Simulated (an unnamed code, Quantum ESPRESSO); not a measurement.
# Charging 2H-TaS2, 1 layer, part 2 of 5

Aim: potential against charge for 2H-TaS2, 1 layer facing a metal electrode, and the capacitance that follows.

Quantum ESPRESSO 7.5; plane-wave DFT, LDA, GBRV ultrasoft pseudopotentials; geometry by the unnamed code with PAW datasets.

So far: The starting structure; Geometry from the unnamed code.

## (3) Ground state: charge -0.029 e

ESM with bc3 puts vacuum below and a metal electrode at the cell's upper end, z = c/2, which holds the counter charge and sets the zero of potential. tot_charge counts missing electrons, so a negative value adds electrons. The energies and forces that the log prints for charged cells are not used here.

Level of this step: plane-wave DFT, LDA, GBRV ultrasoft pseudopotentials (Quantum ESPRESSO 7.5).

File q0.in:

```
&control
  prefix = 'q0'
  outdir = './out'
  pseudo_dir = './pseudo'
  calculation = 'scf'
  tprnfor = .true.
/
&system
  ibrav = 0
  nat = 3
  ntyp = 2
  ecutwfc = 40
  ecutrho = 200
  occupations = 'smearing'
  smearing = 'fd'
  degauss = 0.004
  assume_isolated = 'esm'
  esm_bc = 'bc3'
  tot_charge = -0.029
/
&electrons
  conv_thr = 1e-08
  mixing_beta = 0.4
  electron_maxstep = 120
  mixing_mode = 'local-TF'
/
ATOMIC_SPECIES
  S   32.0600  s_lda_v1.4.uspp.F.UPF
  Ta  180.9479  ta_lda_v1.uspp.F.UPF
CELL_PARAMETERS angstrom
  3.34078257692083 0.00000000000000 0.00000000000000
  -1.67039128846042 2.89320258013388 0.00000000000000
  0.00000000000000 0.00000000000000 19.48796024440000
ATOMIC_POSITIONS crystal
  S   0.333333333333 0.666666666667 -0.028899944755
  Ta  -0.000000000000 -0.000000000000 0.051313723209
  S   0.333333333333 0.666666666667 0.131527411915
K_POINTS automatic
  30 30 1 0 0 0
```

Launch:

```sh
> OMP_NUM_THREADS=1 mpirun -n 4 pw.x -nk 4 -in q0.in > q0.out
```

Log:

```text
Program PWSCF v.7.5 starts
[citation notice left out]

     Parallel version (MPI & OpenMP), running on       4 processor cores
     Number of MPI processes:                 4
     Threads/MPI process:                     1

     MPI processes distributed on     1 nodes
[...]
Current dimensions of program PWSCF are:
     Max number of different atomic species (ntypx) = 10
     Max number of k-points (npk) =  40000
     Max angular momentum in pseudopotentials (lmaxx) =  4
     Message from routine setup:
     using ibrav=0 with symmetry is DISCOURAGED, use correct ibrav instead

     K-points division:     npool     =       4
     Subspace diagonalization in iterative solution of the eigenvalue problem:
     a serial algorithm will be used

     G-vector sticks info
     --------------------
     sticks:   dense  smooth     PW     G-vecs:    dense   smooth      PW
     Sum         559     439    127                60759    43475    7179

     Using Slab Decomposition

     bravais-lattice index     =            0
     lattice parameter (alat)  =       6.3132  a.u.
     unit-cell volume          =    1271.1302 (a.u.)^3
     number of atoms/cell      =            3
     number of atomic types    =            2
     number of electrons       =        25.03
     number of Kohn-Sham states=           17
     kinetic-energy cutoff     =      40.0000  Ry
     charge density cutoff     =     200.0000  Ry
     scf convergence threshold =      1.0E-08
     mixing beta               =       0.4000
     number of iterations used =            8  local-TF  mixing
     Exchange-correlation= SLA  PZ   NOGX NOGC
                           (   1   1   0   0   0   0   0)

     Effective Screening Medium Method
     =================================
     Boundary Conditions: Vacuum-Slab-Metal
     total charge in unit cell        =  -0.0290
     grid points for fit at edges     =        4

     celldm(1)=   6.313164  celldm(2)=   0.000000  celldm(3)=   0.000000
     celldm(4)=   0.000000  celldm(5)=   0.000000  celldm(6)=   0.000000

     crystal axes: (cart. coord. in units of alat)
               a(1) = (   1.000000   0.000000   0.000000 )
               a(2) = (  -0.500000   0.866025   0.000000 )
               a(3) = (   0.000000   0.000000   5.833352 )

     reciprocal axes: (cart. coord. in units 2 pi/alat)
               b(1) = (  1.000000  0.577350 -0.000000 )
               b(2) = (  0.000000  1.154701  0.000000 )
               b(3) = (  0.000000 -0.000000  0.171428 )

     PseudoPot. # 1 for S  read from file:
     ./pseudo/s_lda_v1.4.uspp.F.UPF
     Pseudo is Ultrasoft + core correction, Zval =  6.0
     Generated by new atomic code, or converted to UPF format
     Using radial grid of  907 points,  6 beta functions with:
                l(1) =   0
                l(2) =   0
                l(3) =   1
                l(4) =   1
                l(5) =   2
                l(6) =   2
     Q(r) pseudized with  8 coefficients,  rinner =    1.300   1.300   1.300
                                                       1.300   1.300

     PseudoPot. # 2 for Ta read from file:
     ./pseudo/ta_lda_v1.uspp.F.UPF
     Pseudo is Ultrasoft + core correction, Zval = 13.0
     Generated by new atomic code, or converted to UPF format
     Using radial grid of  921 points,  7 beta functions with:
                l(1) =   0
                l(2) =   0
                l(3) =   1
                l(4) =   1
                l(5) =   2
                l(6) =   2
                l(7) =   3
     Q(r) pseudized with  6 coefficients,  rinner =    1.300   1.300   1.300
                                                       1.300   1.300   1.300
                                                       1.300

     atomic species   valence    mass     pseudopotential
     S                 6.00    32.06000     S ( 1.00)
     Ta               13.00   180.94790     Ta( 1.00)

      6 Sym. Ops. (no inversion) found

   Cartesian axes

     site n.     atom                  positions (alat units)
         1        S      tau(   1) = (  -0.0000000   0.5773503  -0.1685835  )
         2        Ta     tau(   2) = (   0.0000000   0.0000000   0.2993310  )
         3        S      tau(   3) = (  -0.0000000   0.5773503   0.7672457  )

     number of k points=    91  Fermi-Dirac smearing, width (Ry)=  0.0040
                       cart. coord. in units 2pi/alat
        k(    1) = (   0.0000000   0.0000000   0.0000000), wk =   0.0022222
        k(    2) = (   0.0000000   0.0384900   0.0000000), wk =   0.0133333
        k(    3) = (   0.0000000   0.0769800   0.0000000), wk =   0.0133333
        k(    4) = (   0.0000000   0.1154701   0.0000000), wk =   0.0133333
        k(    5) = (   0.0000000   0.1539601   0.0000000), wk =   0.0133333
        k(    6) = (   0.0000000   0.1924501   0.0000000), wk =   0.0133333
        k(    7) = (   0.0000000   0.2309401   0.0000000), wk =   0.0133333
        k(    8) = (   0.0000000   0.2694301   0.0000000), wk =   0.0133333
        k(    9) = (   0.0000000   0.3079201   0.0000000), wk =   0.0133333
        k(   10) = (   0.0000000   0.3464102   0.0000000), wk =   0.0133333
[...]
k(   91) = (   0.3333333   0.5773503   0.0000000), wk =   0.0044444

     Dense  grid:    60759 G-vectors     FFT dimensions: (  30,  30, 180)

     Smooth grid:    43475 G-vectors     FFT dimensions: (  25,  25, 150)

     Initial potential from superposition of free atoms

     starting charge      24.9990, renormalised to      25.0290

     negative rho (up, down):  9.036E-02 0.000E+00
     Starting wfcs are   21 randomized atomic wfcs

     Self-consistent Calculation

     iteration #  1     ecut=    40.00 Ry     beta= 0.40
     Davidson diagonalization with overlap
     ethr =  1.00E-02,  avg # of iterations =  1.7

     Threshold (ethr) on eigenvalues was too large:
     Diagonalizing with lowered threshold

     Davidson diagonalization with overlap
     ethr =  9.56E-04,  avg # of iterations =  6.5

     negative rho (up, down):  9.071E-02 0.000E+00

     total energy              =    -190.30813320 Ry
     estimated scf accuracy    <       0.19404599 Ry

     iteration #  2     ecut=    40.00 Ry     beta= 0.40
[...]
negative rho (up, down):  9.234E-02 0.000E+00

[...]
total energy              =    -190.35100257 Ry
     estimated scf accuracy    <       0.01800979 Ry

     iteration #  5     ecut=    40.00 Ry     beta= 0.40
[...]
negative rho (up, down):  9.378E-02 0.000E+00

[...]
total energy              =    -190.33620869 Ry
     estimated scf accuracy    <       0.03761077 Ry

     iteration #  6     ecut=    40.00 Ry     beta= 0.40
[...]
negative rho (up, down):  9.364E-02 0.000E+00

[...]
total energy              =    -190.33752856 Ry
     estimated scf accuracy    <       0.00415213 Ry

     iteration #  7     ecut=    40.00 Ry     beta= 0.40
[...]
c_bands:  1 eigenvalues not converged
     c_bands:  1 eigenvalues not converged
     c_bands:  1 eigenvalues not converged
[...]
negative rho (up, down):  9.371E-02 0.000E+00

[...]
total energy              =    -190.34186136 Ry
     estimated scf accuracy    <       0.00161392 Ry

     iteration #  8     ecut=    40.00 Ry     beta= 0.40
[...]
c_bands:  1 eigenvalues not converged
     c_bands:  1 eigenvalues not converged
[...]
negative rho (up, down):  9.444E-02 0.000E+00

[...]
total energy              =    -190.34175125 Ry
     estimated scf accuracy    <       0.00095410 Ry

     iteration #  9     ecut=    40.00 Ry     beta= 0.40
[...]
negative rho (up, down):  9.439E-02 0.000E+00

[...]
total energy              =    -190.34256754 Ry
     estimated scf accuracy    <       0.00095640 Ry

     iteration # 10     ecut=    40.00 Ry     beta= 0.40
[...]
negative rho (up, down):  9.429E-02 0.000E+00

[...]
total energy              =    -190.34246161 Ry
     estimated scf accuracy    <       0.00159831 Ry

     iteration # 11     ecut=    40.00 Ry     beta= 0.40
[...]
negative rho (up, down):  9.413E-02 0.000E+00

[...]
total energy              =    -190.34221563 Ry
     estimated scf accuracy    <       0.00107605 Ry

     iteration # 12     ecut=    40.00 Ry     beta= 0.40
[...]
negative rho (up, down):  9.397E-02 0.000E+00

[...]
total energy              =    -190.34212202 Ry
     estimated scf accuracy    <       0.00059164 Ry

     iteration # 13     ecut=    40.00 Ry     beta= 0.40
[...]
negative rho (up, down):  9.481E-02 0.000E+00

[...]
total energy              =    -190.34205072 Ry
     estimated scf accuracy    <       0.00021997 Ry

     iteration # 14     ecut=    40.00 Ry     beta= 0.40
[...]
c_bands:  1 eigenvalues not converged
[...]
negative rho (up, down):  9.468E-02 0.000E+00

[...]
total energy              =    -190.34218228 Ry
     estimated scf accuracy    <       0.00003632 Ry

[...]
iteration # 17     ecut=    40.00 Ry     beta= 0.40
[...]
negative rho (up, down):  9.467E-02 0.000E+00

[...]
total energy              =    -190.34219514 Ry
     estimated scf accuracy    <       0.00000197 Ry

     iteration # 18     ecut=    40.00 Ry     beta= 0.40
[...]
negative rho (up, down):  9.466E-02 0.000E+00

[...]
total energy              =    -190.34219751 Ry
     estimated scf accuracy    <       0.00000043 Ry

     iteration # 19     ecut=    40.00 Ry     beta= 0.40
[...]
negative rho (up, down):  9.473E-02 0.000E+00

[...]
total energy              =    -190.34218791 Ry
     estimated scf accuracy    <       0.00000027 Ry

     iteration # 20     ecut=    40.00 Ry     beta= 0.40
[...]
negative rho (up, down):  9.474E-02 0.000E+00

[...]
total energy              =    -190.34217780 Ry
     estimated scf accuracy    <       0.00000010 Ry

     iteration # 21     ecut=    40.00 Ry     beta= 0.40
[...]
negative rho (up, down):  9.474E-02 0.000E+00

[...]
total energy              =    -190.34217423 Ry
     estimated scf accuracy    <       0.00000016 Ry

     iteration # 22     ecut=    40.00 Ry     beta= 0.40
[...]
negative rho (up, down):  9.474E-02 0.000E+00

[...]
total energy              =    -190.34217328 Ry
     estimated scf accuracy    <       0.00000002 Ry

     iteration # 23     ecut=    40.00 Ry     beta= 0.40
[...]
negative rho (up, down):  9.474E-02 0.000E+00

[...]
total energy              =    -190.34217431 Ry
     estimated scf accuracy    <       0.00000004 Ry

     iteration # 24     ecut=    40.00 Ry     beta= 0.40
[...]
negative rho (up, down):  9.475E-02 0.000E+00

[...]
End of self-consistent calculation

          k = 0.0000 0.0000 0.0000 (  5463 PWs)   bands (ev):

   -70.8207 -37.3038 -37.1851 -37.1851 -16.7424 -15.1858  -8.3621  -5.2337
    -5.2337  -4.3720  -4.1056  -4.1056  -1.8591   0.3897   0.3898   0.4990
     0.4990

          k = 0.0000 0.0385 0.0000 (  5435 PWs)   bands (ev):

   -70.8206 -37.3030 -37.1882 -37.1858 -16.7268 -15.1810  -8.3427  -5.2847
    -5.2194  -4.4716  -4.1321  -4.0368  -1.8725   0.3730   0.4243   0.4604
     0.4883

          k = 0.0000 0.0770 0.0000 (  5441 PWs)   bands (ev):

   -70.8202 -37.3013 -37.1980 -37.1879 -16.6801 -15.1669  -8.2854  -5.4298
    -5.1772  -4.6621  -4.2083  -3.9400  -1.9160   0.3302   0.3699   0.4536
     0.5278

          k = 0.0000 0.1155 0.0000 (  5445 PWs)   bands (ev):

   -70.8195 -37.2983 -37.2138 -37.1915 -16.6038 -15.1437  -8.1925  -5.6491
    -5.1089  -4.8828  -4.3248  -3.8770  -1.9972   0.2405   0.3157   0.4075
     0.6824

          k = 0.0000 0.1540 0.0000 (  5457 PWs)   bands (ev):

   -70.8186 -37.2943 -37.2348 -37.1965 -16.5000 -15.1122  -8.0682  -5.9176
    -5.1206  -5.0179  -4.4697  -3.8588  -2.1239   0.1466   0.3191   0.3540
     0.8766

          k = 0.0000 0.1925 0.0000 (  5459 PWs)   bands (ev):

   -70.8174 -37.2896 -37.2600 -37.2023 -16.3716 -15.0733  -7.9201  -6.2104
    -5.3699  -4.9085  -4.6310  -3.8824  -2.2961   0.0971   0.3033   0.3743
     1.0931

[...]
the Fermi energy is    -2.8273 ev

!    total energy              =    -190.34216894 Ry
     estimated scf accuracy    <          5.8E-09 Ry
     smearing contrib. (-TS)   =      -0.00165214 Ry
     internal energy E=F+TS    =    -190.34051680 Ry

     The total energy is F=E-TS. E is the sum of the following terms:
     one-electron contribution =   -6958.00156389 Ry
     hartree contribution      =    3477.19761934 Ry
     xc contribution           =     -58.84623452 Ry
     ewald contribution        =    3349.30966227 Ry

     convergence has been achieved in  24 iterations

     negative rho (up, down):  9.475E-02 0.000E+00

     Forces acting on atoms (cartesian axes, Ry/au):

     atom    1 type  1   force =     0.00000000    0.00000000    0.02553354
     atom    2 type  2   force =     0.00000000    0.00000000   -0.00257142
     atom    3 type  1   force =    -0.00000000   -0.00000000   -0.02262342

     Total force =     0.034211     Total SCF correction =     0.000122

[...]
=------------------------------------------------------------------------------=
   JOB DONE.
=------------------------------------------------------------------------------=
[...]
```

Hardware: 4 MPI ranks of Arm Neoverse V2, shared host.

This step gave:

| Property | Result |
| --- | --- |
| Fermi energy | -2.827 eV |
| vacuum line at the lower end of the cell, over the Fermi level | 6.169 eV |
| slope of the potential above | -0.5410 eV/Å |
| vacuum line at the upper end of the cell, over the Fermi level | 2.829 eV |

The potential energy, planar mean oscillates, so the rows of the table below give means over windows of 1 Å about each position, cut where the curve ends. Its maxima inside the range that stand out by 2 % of the span (Å: eV): 0.2: -5.05, 1.8: -5.08, 4.3: 5.56. Its minima: -0.5: -11.7, 1.1: -6.21, 2.5: -11.7.

Electrostatic potential energy of an electron; zero at the Fermi level. The potential energy, planar mean by z; means over each step:

| z (Å) | potential energy, planar mean (eV) |
| --- | --- |
| -9 | 6.17 |
| -8 | 6.17 |
| -7 | 6.17 |
| -6 | 6.17 |
| -5 | 6.17 |
| -4 | 6.17 |
| -3 | 6.14 |
| -2 | 5.43 |
| -1 | -4.42 |
| 0 | -7.25 |
| 1 | -6.10 |
| 2 | -7.26 |
| 3 | -4.48 |
| 4 | 5.12 |
| 5 | 5.36 |
| 6 | 4.86 |
| 7 | 4.32 |
| 8 | 3.77 |
| 9 | 3.23 |

The run needed 24 iterations to bring the estimated error under 1e-08 Ry.

Inside the slab this potential holds the local part of the pseudopotentials, which can be repulsive at the nuclei; only its value in the vacuum has a meaning of its own.

Gauss's law asks for a slope of 180.95 q/A = -0.543 eV/Å in the gap; the run gives -0.541.

## (4) Self-consistent run: charge -0.0145 e

The charge is stepped; where the run before has converged, its density is the start.

q1.in is the input of step 3 with these lines changed:

```diff
@@ -1,3 +1,3 @@
 &control
-  prefix = 'q0'
+  prefix = 'q1'
   outdir = './out'
@@ -18,3 +18,3 @@
   esm_bc = 'bc3'
-  tot_charge = -0.029
+  tot_charge = -0.0145
 /
@@ -25,2 +25,3 @@
   mixing_mode = 'local-TF'
+  startingpot = 'file'
 /
```

Launch:

```sh
> cp -r out/q0.save out/q1.save
> OMP_NUM_THREADS=1 mpirun -n 4 pw.x -nk 4 -in q1.in > q1.out
```

Log:

```text
[banner, memory and clock lines left out]
Program PWSCF v.7.5 starts
[...]
Message from routine setup:
[...]
number of electrons       =        25.01
     number of Kohn-Sham states=           17
     kinetic-energy cutoff     =      40.0000  Ry
     charge density cutoff     =     200.0000  Ry
[...]
number of k points=    91  Fermi-Dirac smearing, width (Ry)=  0.0040
[...]
Dense  grid:    60759 G-vectors     FFT dimensions: (  30,  30, 180)
[...]
The initial density is read from file :
[...]
negative rho (up, down):  9.469E-02 0.000E+00
     Starting wfcs are   21 randomized atomic wfcs
[...]
negative rho (up, down):  9.471E-02 0.000E+00
[...]
estimated scf accuracy    <       0.01516020 Ry
[...]
negative rho (up, down):  9.488E-02 0.000E+00
[...]
estimated scf accuracy    <       0.00798816 Ry
[...]
negative rho (up, down):  9.468E-02 0.000E+00
[...]
estimated scf accuracy    <       0.00043575 Ry
[...]
negative rho (up, down):  9.454E-02 0.000E+00
[...]
estimated scf accuracy    <       0.00067905 Ry
[...]
negative rho (up, down):  9.446E-02 0.000E+00
[...]
estimated scf accuracy    <       0.00019504 Ry
[...]
negative rho (up, down):  9.445E-02 0.000E+00
[...]
estimated scf accuracy    <       0.00002325 Ry
[...]
negative rho (up, down):  9.445E-02 0.000E+00
[...]
estimated scf accuracy    <       0.00005947 Ry
[...]
negative rho (up, down):  9.445E-02 0.000E+00
[...]
estimated scf accuracy    <       0.00005954 Ry
[...]
negative rho (up, down):  9.454E-02 0.000E+00
[...]
estimated scf accuracy    <       0.00004618 Ry
[...]
negative rho (up, down):  9.467E-02 0.000E+00
[...]
estimated scf accuracy    <       0.00002305 Ry
[...]
negative rho (up, down):  9.468E-02 0.000E+00
[...]
estimated scf accuracy    <       0.00000096 Ry
[...]
negative rho (up, down):  9.468E-02 0.000E+00
[...]
estimated scf accuracy    <       0.00000943 Ry
[...]
negative rho (up, down):  9.468E-02 0.000E+00
[...]
estimated scf accuracy    <       0.00000750 Ry
[...]
negative rho (up, down):  9.464E-02 0.000E+00
[...]
estimated scf accuracy    <       0.00000824 Ry
[...]
negative rho (up, down):  9.469E-02 0.000E+00
[...]
estimated scf accuracy    <       0.00000539 Ry
[...]
negative rho (up, down):  9.472E-02 0.000E+00
[...]
estimated scf accuracy    <       0.00000190 Ry
[...]
negative rho (up, down):  9.474E-02 0.000E+00
[...]
estimated scf accuracy    <       0.00000011 Ry
[...]
negative rho (up, down):  9.474E-02 0.000E+00
[...]
estimated scf accuracy    <       0.00000222 Ry
[...]
negative rho (up, down):  9.474E-02 0.000E+00
[...]
estimated scf accuracy    <       0.00000042 Ry
[...]
negative rho (up, down):  9.476E-02 0.000E+00
[...]
the Fermi energy is    -4.5021 ev
!    total energy              =    -190.33826465 Ry
     estimated scf accuracy    <          7.4E-09 Ry
     smearing contrib. (-TS)   =      -0.00167753 Ry
     internal energy E=F+TS    =    -190.33658712 Ry
[...]
one-electron contribution =   -6954.93342823 Ry
     hartree contribution      =    3474.12479864 Ry
     xc contribution           =     -58.83761980 Ry
     ewald contribution        =    3349.30966227 Ry
     convergence has been achieved in  20 iterations
     negative rho (up, down):  9.476E-02 0.000E+00
[...]
Total force =     0.033604     Total SCF correction =     0.000363
[...]
```

This step gave:

```
Fermi energy                                                   : -4.502 eV
vacuum line at the lower end of the cell, over the Fermi level : 6.174 eV
slope of the potential above                                   : -0.2705 eV/Å
vacuum line at the upper end of the cell, over the Fermi level : 4.503 eV
```

The electrode's potential over the Fermi level goes from 2.829 to 4.503 eV, the far face's from 6.169 to 6.174 eV.

[end of part 2 of 5]

[Logs are printed without paths, hosts, clocks, repeated set-up lines and the standing remarks that a program may print on its own settings, such as how far it seeks lower states.]

[Hosts, paths, dates, database ids (printed as entryN), source tags and the programs' standing remarks are cut or masked in the printed files.]

[Maps of the electrostatic potential energy from the unnamed code leave out the sawtooth potential of an applied field or a dipole correction, so their vacuum need not be flat; planar profiles and work functions include it.]
